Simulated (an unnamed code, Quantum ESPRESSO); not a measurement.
Records of electronic-structure calculations.

```cif
data_catio3
_symmetry_space_group_name_H-M 'Pm-3m'
_symmetry_Int_Tables_number 221
_cell_length_a 3.9680
_cell_length_b 3.9680
_cell_length_c 3.9680
_cell_angle_alpha 90.000
_cell_angle_beta 90.000
_cell_angle_gamma 90.000
_cell_volume 62.48
loop_
_atom_site_label
_atom_site_type_symbol
_atom_site_symmetry_multiplicity
_atom_site_Wyckoff_symbol
_atom_site_fract_x
_atom_site_fract_y
_atom_site_fract_z
_atom_site_occupancy
Ca1 Ca 1 a 0.00000 0.00000 0.00000 1
O1 O 3 c 0.50000 0.50000 0.00000 1
Ti1 Ti 1 b 0.50000 0.50000 0.50000 1
_calc_subject 'Evanescent states of CaTiO3, cubic perovskite type, lattice constant set to 3.968 Å'
_calc_method 'plane-wave DFT, PBE, GBRV ultrasoft pseudopotentials (and 2 further levels or steps)'
_calc_program 'Quantum ESPRESSO 7.5 and the unnamed code'
_calc_settings_of_one_run 'cutoff 40 Ry, fixed occupations, nbnd 24, SCF threshold 1.00e-9 Ry, gbrv-pbe-1.5 potentials, 6×6×6 k-mesh'
_calc_notes 'A semilocal gap is too small, often by a third to a half and by more in narrow-gap crystals, so real barriers decay faster.'
_calc_gap_on_the_scf_mesh '1.77 eV'
_calc_smallest_kappa_at_mid_gap_among_the_four_k_points_at_the_zone_centre '0.244 Å⁻¹'
_calc_peak_of_the_smallest_kappa_in_the_stop_band_at_the_zone_centre '0.245 Å⁻¹'
_calc_peak_of_the_smallest_kappa_in_the_stop_band_at_1_over_2_0 '0.282 Å⁻¹'
_calc_peak_of_the_smallest_kappa_in_the_stop_band_at_1_over_2_1_over_2 '0.334 Å⁻¹'
_calc_peak_of_the_smallest_kappa_in_the_stop_band_at_1_over_4_0 '0.274 Å⁻¹'
_calc_energy_of_the_peak_at_the_zone_centre_over_the_highest_filled_level '0.96 eV'
_calc_peak_at_the_zone_centre_by_dft '0.245 Å⁻¹'
```

Measured cost of this study's runs, whether or not they are used above (PBE, CaTiO3, 5 atoms):

| program | run | k-mesh | cutoff | hardware | wall time |
| --- | --- | --- | --- | --- | --- |
| unnamed code | SCF and transmission | 6×6×6 | 420 eV | 2 threads of Arm Neoverse N1, overloaded host | 94 s |

Each time is that of one step. Some steps read the files of earlier runs, which need not all be listed here.

[Logs are printed without paths, hosts, clocks, repeated set-up lines and the standing remarks that a program may print on its own settings, such as how far it seeks lower states.]

[Hosts, paths, dates, database ids (printed as entryN), source tags and the programs' standing remarks are cut or masked in the printed files.]

[Maps of the electrostatic potential energy from the unnamed code leave out the sawtooth potential of an applied field or a dipole correction, so their vacuum need not be flat; planar profiles and work functions include it.]
